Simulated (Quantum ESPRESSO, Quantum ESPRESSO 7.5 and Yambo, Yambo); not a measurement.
**AlP (honeycomb monolayer): one start, several treatments of the self-energy**

Aim: compare treatments of exchange, screening and correlation for the gap of AlP (honeycomb monolayer).

Main program and level: Quantum ESPRESSO 7.5 and Yambo 5.3.0; PBE and many-body steps on it, plane waves.

### 1. Starting point

The cell holds 2 atoms: 1 Al and 1 P. Its edges and angles: a = 3.940 Å, b = 3.940 Å, c = 14.000 Å, α = 90.0°, β = 90.0°, γ = 120.0°. Vacuum lies along c.

The structure was relaxed with PBE. The runs that relaxed it are not among those shown.

### 2. Empty states on the mesh, 6×6×1 mesh, 496 bands

This step: Quantum ESPRESSO 7.5; DFT, PBE, plane waves, norm-conserving pseudopotentials.

The sums over transitions need many empty states on a uniform mesh; this step solves for them.

pw.in reads:

```
&control
  calculation = 'nscf'
  prefix = 'x'
  outdir = 'o'
  pseudo_dir = 'pseudo'
/
&system
  ibrav = 0
  nat = 2
  ntyp = 2
  ecutwfc = 36.0
  nbnd = 496
  force_symmorphic = .true.
/
&electrons
  conv_thr = 1e-9
  electron_maxstep = 80
  diago_full_acc = .true.
  diago_thr_init = 5e-6
/
ATOMIC_SPECIES
  Al 26.982 Al.upf
  P 30.974 P.upf
CELL_PARAMETERS angstrom
  3.9397238168 -0.0000000002 0.0000000000
  -1.9698619082 3.4119009093 0.0000000000
  0.0000000000 0.0000000000 14.0000000000
ATOMIC_POSITIONS crystal
  Al 0.3333333333 0.6666666667 0.4983291152
  P 0.6666666667 0.3333333333 0.5016708848
K_POINTS automatic
  6 6 1 0 0 0
```

Command:

```
$ OMP_NUM_THREADS=1 mpirun -n 4 pw.x -nk 4 -in pw.in > pw.out
```

What it wrote:

```text
Program PWSCF v.7.5 starts

     This program is part of the open-source Quantum ESPRESSO suite
     for quantum simulation of materials; please cite
         "P. Giannozzi et al., J. Phys.:Condens. Matter 21 395502 (2009);
         "P. Giannozzi et al., J. Phys.:Condens. Matter 29 465901 (2017);
         "P. Giannozzi et al., J. Chem. Phys. 152 154105 (2020);
     in publications or presentations arising from this work. More details at

     Atomic positions and unit cell read from directory:
     o/x.save/

     Message from routine setup:
[...]
k = 0.0000 0.3849 0.0000 (  4624 PWs)   bands (ev):

[...]
[... 50 further rows ...]
   105.9840 106.0600 106.0900 106.4154 106.4584 106.5123 106.6184 106.7390
   106.9462 107.0822 107.2240 107.3984 107.4956 107.7382 107.7510 107.7743

          k =-0.0000-0.5774 0.0000 (  4636 PWs)   bands (ev):

     [... further k-points ...]

     highest occupied, lowest unoccupied level (ev):    -3.0759   -0.7755

     XML data file, pseudopotentials, collected wavefunctions

=------------------------------------------------------------------------------=
   JOB DONE.
=------------------------------------------------------------------------------=
```

Wall time 88 s (4 MPI ranks of Arm Neoverse V1, shared host); peak memory 1.1 GiB.

Numbers from this step:

```yaml
gap: 2.300 eV
k_of_the_valence_top: 0.3333, 0.3333, 0
k_of_the_conduction_bottom: 0, 0, 0
least_direct_gap: 2.627 eV
k_points_computed: 7
lowest_point_of_the_top_converged_band_above_the_valence_top: 109.7284 eV
```

On this mesh the gap is 2.300 eV.

The density comes from a self-consistent run that is not shown.

### 3. Conversion and set-up

This step: Yambo 5.3.0; conversion and set-up on PBE, plane waves, norm-conserving pseudopotentials.

The states are converted to the many-body program's format and the q mesh is built.

Command:

```
$ (cd o/x.save; p2y > p2y.log; mv SAVE ../..); yambo > setup.log
```

What it wrote:

```text
 Yambo, version 5.3.0

 [02] CORE Variables Setup
 =========================

  [02.01] Unit cells
  ==================

  Cell kind             :  HCP
  Atoms in the cell     :  Al  P
  number of Al atoms    :  1
  number of P  atoms    :  1

  List of atomic masses
  Mass of Al    :  26.98200
  Mass of P     :  30.97400

  List of atomic coordinates    : [cc]
  Al1       : -0.12029E-09   4.2984       13.184      order 1
  P1       :   3.72250   2.14919  13.27229  order 2

  Alat factors          :   7.44500   6.44756  26.45617 [a.u.]
[...]
BZ  Q-points                                      :   36

 K/Q-points units:
 rlu = crystal or reduced units; cc = cartesian coordinates; iku = interal k-units

 Q [1]          [rlu]:  0.000000  0.000000  0.000000
 Q [2]          [rlu]:  0.25553E-17  0.16667       0.0000
 Q [3]          [rlu]:  0.51105E-17  0.33333       0.0000
 Q [4]          [rlu]: -0.76658E-17 -0.50000       0.0000
 Q [5]          [rlu]:  0.166667  0.166667  0.000000
 Q [6]          [rlu]:  0.166667  0.333333  0.000000
 Q [7]          [rlu]:  0.333333  0.333333  0.000000

  [03.01] X indexes
  =================

   [03.01.01] Sigma indexes
   ========================

 [06] Game Over & Game summary
```

### 4. G0W0, Godby-Needs plasmon pole

Now the one-shot GW correction: screening in the RPA, then the self-energy of the levels asked for.

This step: G0W0 on PBE, plane waves, norm-conserving pseudopotentials.

gw2.in reads:

```
HF_and_locXC
gw0
dyson
ppa
em1d
rim_cut
rim_w
RandQpts= 3000000
RandGvec= 100 RL
CUTGeo= "slab z"
RandGvecW= 9 RL
EXXRLvcs= 36 Ry
VXCRLvcs= 144 Ry
Chimod= "HARTREE"
% BndsRnXp
 1 | 233 |
%
NGsBlkXp= 13 Ry
% LongDrXp
 1 | 1 | 0 |
%
% GbndRnge
 1 | 233 |
%
DysSolver= "n"
ExtendOut
PPAPntXp= 27.21138 eV
% QPkrange
 7 | 7 | 3 | 6 |
 1 | 1 | 3 | 6 |
 4 | 4 | 3 | 6 |
%
```

Command:

```
$ OMP_NUM_THREADS=1 mpirun -n 4 yambo -F gw2.in -J gw2 -C gw2 > gw2.log
```

What it wrote:

```text
 Yambo, version 5.3.0

 [02] CORE Variables Setup
 =========================

  [... cell, symmetries and grids as in the set-up ...]

  [02.05] Energies & Occupations
  ==============================

  [X] === General ===
  [X] Electronic Temperature                        :  0.000000  0.000000 [eV K]
  [X] Bosonic    Temperature                        :  0.000000  0.000000 [eV K]
  [X] Finite Temperature mode                       : no
  [X] El. density                                   :  0.42511E+23 [cm-3]
  [X] Fermi Level                                   : -3.075936 [eV]

  [X] === Gaps and Widths ===
  [X] Conduction Band Min                           :  2.300419 [eV]
  [X] Valence Band Max                              :  0.000000 [eV]
  [X] Filled Bands                                  :   4
  [X] Empty Bands                                   :     5   496
  [X] Direct Gap                                    :  2.626821 [eV]
  [X] Direct Gap localized at k                     :   4
  [X] Indirect Gap                                  :  2.300419 [eV]
  [X] Indirect Gap between kpts                     :   7   1
  [X] Last valence band width                       :  1.256434 [eV]
  [X] 1st conduction band width                     :  1.684513 [eV]

 [03] Transferred momenta grid and indexing
 ==========================================

 IBZ Q-points                                      :   7
 BZ  Q-points                                      :   36

 K/Q-points units:
 rlu = crystal or reduced units; cc = cartesian coordinates; iku = interal k-units

 Q [1]          [rlu]:  0.000000  0.000000  0.000000
 Q [2]          [rlu]:  0.25553E-17  0.16667       0.0000
 Q [3]          [rlu]:  0.51105E-17  0.33333       0.0000
 Q [4]          [rlu]: -0.76658E-17 -0.50000       0.0000
 Q [5]          [rlu]:  0.166667  0.166667  0.000000
 Q [6]          [rlu]:  0.166667  0.333333  0.000000
 Q [7]          [rlu]:  0.333333  0.333333  0.000000

 [04] Coloumb potential Random Integration (RIM)
 ===============================================

 Performing RIM of v_slab

  [04.01] RIM initialization
  ==========================

  * Diagonal components only detected *

  8 x (sBL volume)        :  0.043405 [a.u.]
  sBZ random points       :  3000000
  Points outside the sBZ  :  24001124
  RL volume               :  0.195323 [a.u.]
  Integrated volume       :  0.195314 [a.u.]

  [04.02] RIM integrals
  =====================

  Gamma point sphere radius             :  0.038136 [a.u.]
  Points outside the sphere             :  2398760
  [Int_sBZ(q=0) 1/q^2]*(Vol_sBZ)^(-1/3) =:  7.424253
                                 should be <:  7.795600

  Summary of Coulomb integrals for non-metallic bands |Q|[au] RIM/Bare

  Q [1] 0.100000E-4 0.952365 * Q [2] 0.162418 0.969148
  Q [5] 0.281316 1.015429 * Q [3] 0.324835 1.017675
  Q [6] 0.429717 1.015714 * Q [4] 0.487253 1.013865
  Q [7] 0.562631 1.010818
  Non-periodic chartesian directions : none
  Optical renormalization            :  26.45617 [au]
  Polarizability dimension           : length

 [05] Coloumb potential CutOffslab
 =================================

 Cut directionsZ
 Slab Cutoff:Z
 Symmetry test passed : yes

 [06] Dipoles
 ============

  [06.01] Setup: observables and procedures
  =========================================

 [07] Dynamic Dielectric Matrix (PPA)
 ====================================

 [WR./gw2//ndb.pp]---------------------------------------------------------------
  Brillouin Zone Q/K grids (IBZ/BZ)                :    7   36    7   36
  RL vectors                                       :   5965 [WF]
  Coulomb cutoff potential                         : slab z
  Electronic Temperature                           :  0.000000 [K]
  Bosonic    Temperature                           :  0.000000 [K]
  PPA    diel. fun.  energies                      : Perdew, Burke & Ernzerhof(X)+Perdew, Burke & Ernzerhof(C)
  wavefunctions                                    : Perdew, Burke & Ernzerhof(X)+Perdew, Burke & Ernzerhof(C)
[...]
<5|nlXC|5> = -4.811952  0.69723E-17 <5|lXC|5> = -8.757693  0.000000
 <6|nlXC|6> = -1.573645 -0.31592E-18 <6|lXC|6> = -3.910474 -0.94408E-16

  Corrections @ K [4] :  [eV]
 <3|nlXC|3> = -14.22450  0.10212E-17 <3|lXC|3> = -11.30868 -0.14161E-15
 <4|nlXC|4> = -12.50822  0.82921E-18 <4|lXC|4> = -10.08302 -0.94408E-16
[...]
Corrections @ K [7] :  [eV]
[...]
<4|nlXC|4> = -12.71635  0.36810E-17 <4|lXC|4> = -10.44496  0.000000
 <5|nlXC|5> = -3.740801  0.12943E-17 <5|lXC|5> = -7.378641 -0.47204E-16
 <6|nlXC|6> = -2.775458 -0.14374E-17 <6|lXC|6> = -6.563895 -0.11801E-15

  [08.01] Hartree-Fock occupations report
  =======================================

  [Hartree-Fock] === General ===
  [Hartree-Fock] Electronic Temperature             :  0.000000  0.000000 [eV K]
  [Hartree-Fock] Bosonic    Temperature             :  0.000000  0.000000 [eV K]
  [Hartree-Fock] Finite Temperature mode            : no
  [Hartree-Fock] El. density                        :  0.42511E+23 [cm-3]
  [Hartree-Fock] Fermi Level                        : -3.075936 [eV]

  [Hartree-Fock] === Gaps and Widths ===
  [Hartree-Fock] Conduction Band Min                :  2.617781 [eV]
  [Hartree-Fock] Valence Band Max                   : -0.352449 [eV]
  [Hartree-Fock] Filled Bands                       :   4
  [Hartree-Fock] Empty Bands                        :     5   496
  [Hartree-Fock] Direct Gap                         :  3.261208 [eV]
  [Hartree-Fock] Direct Gap localized at k          :   6
  [Hartree-Fock] Indirect Gap                       :  2.970230 [eV]
  [Hartree-Fock] Indirect Gap between kpts          :   6   3
  [Hartree-Fock] Last valence band width            :  3.068980 [eV]
  [Hartree-Fock] 1st conduction band width          :  3.702995 [eV]

 [09] Dyson equation: Newton solver
 ==================================

  [09.01] RIM-W interpolation
  ===========================

  [WARNING] RIM-W works only for 2D semiconductors with slab cutoff
  Found compatible q grid: 2D
  q_min[ 1 ]:  0.16667      0.14753E-12   0.0000     [rlu]
   0.166667  0.083333  0.000000 [iku]
  q_min[ 2 ]:  0.25553E-17  0.16667       0.0000     [rlu]
   0.97697E-11  0.16667       0.0000     [iku]
  G-vectors :   9
  G-vectors loaded:   61
  Number of interpolated frequencies:  2

  Evaluating coefficients q = 0
  Evaluating coefficients q = 0

  [09.02] RIM-W integrals
  =======================

  8 x (sBL volume)        :  0.043405 [a.u.]
  sBZ random points       :  3000000
  Points outside the sBZ  :  24001124
  RL volume               :  0.195323 [a.u.]
  Integrated volume       :  0.195314 [a.u.]

  [09.03] RIM integrals
  =====================

  Comparison between head Wc = W - v averages: < Wc > [au] RIM-W/RIM

   < -Wc [Q = 1] > 0.216507E-1 0.172442E-4 * < -Wc [Q = 2] > 0.004229 0.004066
   < -Wc [Q = 3] > 0.785837E-3 0.768835E-3 * < -Wc [Q = 4] > 0.260494E-3 0.256753E-3
   < -Wc [Q = 5] > 0.001150 0.001122 * < -Wc [Q = 6] > 0.375194E-3 0.370105E-3
   < -Wc [Q = 7] > 0.180158E-3 0.178860E-3

  Comparison between head Wc = W - v averages: < Wc > [au] RIM-W/RIM

   < -Wc [G = 1,G`=0] > 0.216507E-1 0.172442E-4 * < -Wc [G = 2,G`=0] >-0.001587 0.000000
   < -Wc [G = 3,G`=0] >-0.001587 0.000000 * < -Wc [G = 4,G`=0] > 0.101888E-3  0.00000
   < -Wc [G = 5,G`=0] > 0.101888E-3  0.00000 * < -Wc [G = 6,G`=0] >-0.355036E-4  0.00000
   < -Wc [G = 7,G`=0] >-0.355036E-4  0.00000 * < -Wc [G = 8,G`=0] >-0.232164E-5  0.00000
   < -Wc [G = 9,G`=0] >-0.232166E-5  0.00000

 [10] G0W0 (W PPA)
 =================

 [  GW  ] Bands range     :    1  233
 [GW/PPA] G damping       :  0.100000 [eV]

 QP @ state[ 1 ] K range:  1  1
 QP @ state[ 1 ] b range:   3   6
 QP @ state[ 2 ] K range:   4   4
 QP @ state[ 2 ] b range:   3   6
 QP @ state[ 3 ] K range:   7   7
 QP @ state[ 3 ] b range:   3   6

  Sc/G bands                                       :    1  233
  Sc/G damping                                     :  0.100000 ev
  Sc bands terminator                              : no
  Sx RL components                                 :   4581

  QP @ state[ 1 ] K range                          :  1  1
  QP @ state[ 1 ] b range                          :   3   6
  QP @ state[ 2 ] K range                          :   4   4
  QP @ state[ 2 ] b range                          :   3   6
  QP @ state[ 3 ] K range                          :   7   7
  QP @ state[ 3 ] b range                          :   3   6
  GF energies kind                                 : Perdew, Burke & Ernzerhof(X)+Perdew, Burke & Ernzerhof(C)
  GF WF`s kind                                     : Perdew, Burke & Ernzerhof(X)+Perdew, Burke & Ernzerhof(C)
  Xs energies kind                                 : Perdew, Burke & Ernzerhof(X)+Perdew, Burke & Ernzerhof(C)
  Xs WF`s kind                                     : Perdew, Burke & Ernzerhof(X)+Perdew, Burke & Ernzerhof(C)

 [14] Game Over & Game summary
```

Numbers from this step:

- G0W0 gap on the points computed: 4.093 eV
- starting gap on the mesh: 2.300 eV
- k of the valence top: 0.3333, 0.3333, 0
- k of the conduction bottom: 0, 0, 0
- least direct G0W0 gap on the computed points: 4.296 eV
- Z at the valence top: 0.7465
- Z at the conduction bottom: 0.7727

The gap on the mesh goes from 2.30 eV to 4.09 eV, a correction of +1.79 eV.

(Continued in part 2 of 2.)

[Paths, hosts, dates, memory and timing lines, banners, echoed tables and standing remarks are left out of the program output.]

[Logs are printed without paths, hosts, clocks, repeated set-up lines and the standing remarks that a program may print on its own settings, such as how far it seeks lower states.]

[Runs of the session that timed out or met a known fault of the program may be left out.]

[Hosts, paths, dates, database ids (printed as entryN), source tags and the programs' standing remarks are cut or masked in the printed files.]
